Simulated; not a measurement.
# NbC/BP/NbC: predicting the conductance of a thicker barrier

Set-up. Plane waves with PAW datasets, PBE. Interfaces are relaxed in a short slab (with D3(BJ) where the barrier is layered), set between ideal electrode layers that go on as semi-infinite leads, and the zero-bias conductance G at 300 K comes from T(E) on a typed mesh. The error is the largest of the program's estimates from energy step, mesh, the leads' potential steps and neutrality; its separate bound for narrow resonances between the energies solved isn't counted and can be far larger. The lower electrode is NbC (rock salt 111), the upper NbC (rock salt 111) and the barrier BP (zinc blende 111), on a net of side 3.182 Å; d is the distance between the electrodes' last planes.

Runs in hand:

| planes in the barrier | d (Å) | G (S/m²) | error (%) | lead step (meV) |
| --- | --- | --- | --- | --- |
| 4 | 7.55 | 2.35e14 | 40 | 39 |
| 6 | 10.19 | 1.26e14 | 46 | 38 |
| 8 | 12.84 | 5.45e13 | 50 | 38 |
| 10 | 15.48 | 2.37e13 | 50 | 38 |

Q: A further run has 12 planes, d = 18.13 Å. Fit G ∝ exp(−βd) to the rows shown and predict its conductance.

Working: Take y = ln G: 33.09, 32.46, 31.63 and 30.80. The means are d = 11.52 Å and y = 31.99; Σ(Δd Δy) = −10.21 and Σ(Δd)² = 34.95, so the slope is −0.292 Å⁻¹ (β = 0.292 Å⁻¹). At d = 18.13 Å, y = 31.99 − 0.292 × 6.61 = 30.06, or G = 1.14e13 S/m².

**The withheld run.** The run gave 1.00e13 S/m², with an error estimate of 59 % and a lead step of 38 meV. The prediction is 1.14 times that, too high by 14 %. That lies within the runs' own error estimates, carried through the fit.

Caveats: The interfaces are ideal, one cell wide, strained to a common net and relaxed from one registry with their symmetry kept. PBE's gaps are too small, so true decay constants are likely larger where the Fermi level lies deep in a gap. No spin-orbit coupling, phonons, disorder or image charges enter. The rows shown are chosen by tests on error estimates (under 100 to 120 %), lead steps (under 150 meV, though the program warns over 25), intact interfaces and, for fits, a steady trend in the rows shown; the data set holds 414 series of this kind, and not all pass.

Measured cost of this study's runs, whether or not they are used above (PBE, cutoff 420 eV), all on 4 threads of Arm Neoverse N1, shared host:

| run | formula | atoms | k-mesh | wall time |
| --- | --- | --- | --- | --- |
| cell relaxation | NbC | 6 | 12×12×4 | 16 s |
| relaxation of atoms | Nb4B3P3C4 | 14 | 8×8×1 | 34 s |
| SCF and transmission | Nb8BPC7 | 34 | 12×12×1 | 5.6 min |
| SCF and transmission | Nb16B3P3C14 | 36 | 12×12×1 | 5.9 min |
| SCF and transmission | Nb8B2P2C7 | 38 | 12×12×1 | 6.1 min |
| SCF and transmission | Nb16B5P5C14 | 40 | 12×12×1 | 6.5 min |
| SCF and transmission | Nb8B3P3C7 | 42 | 12×12×1 | 7 min |
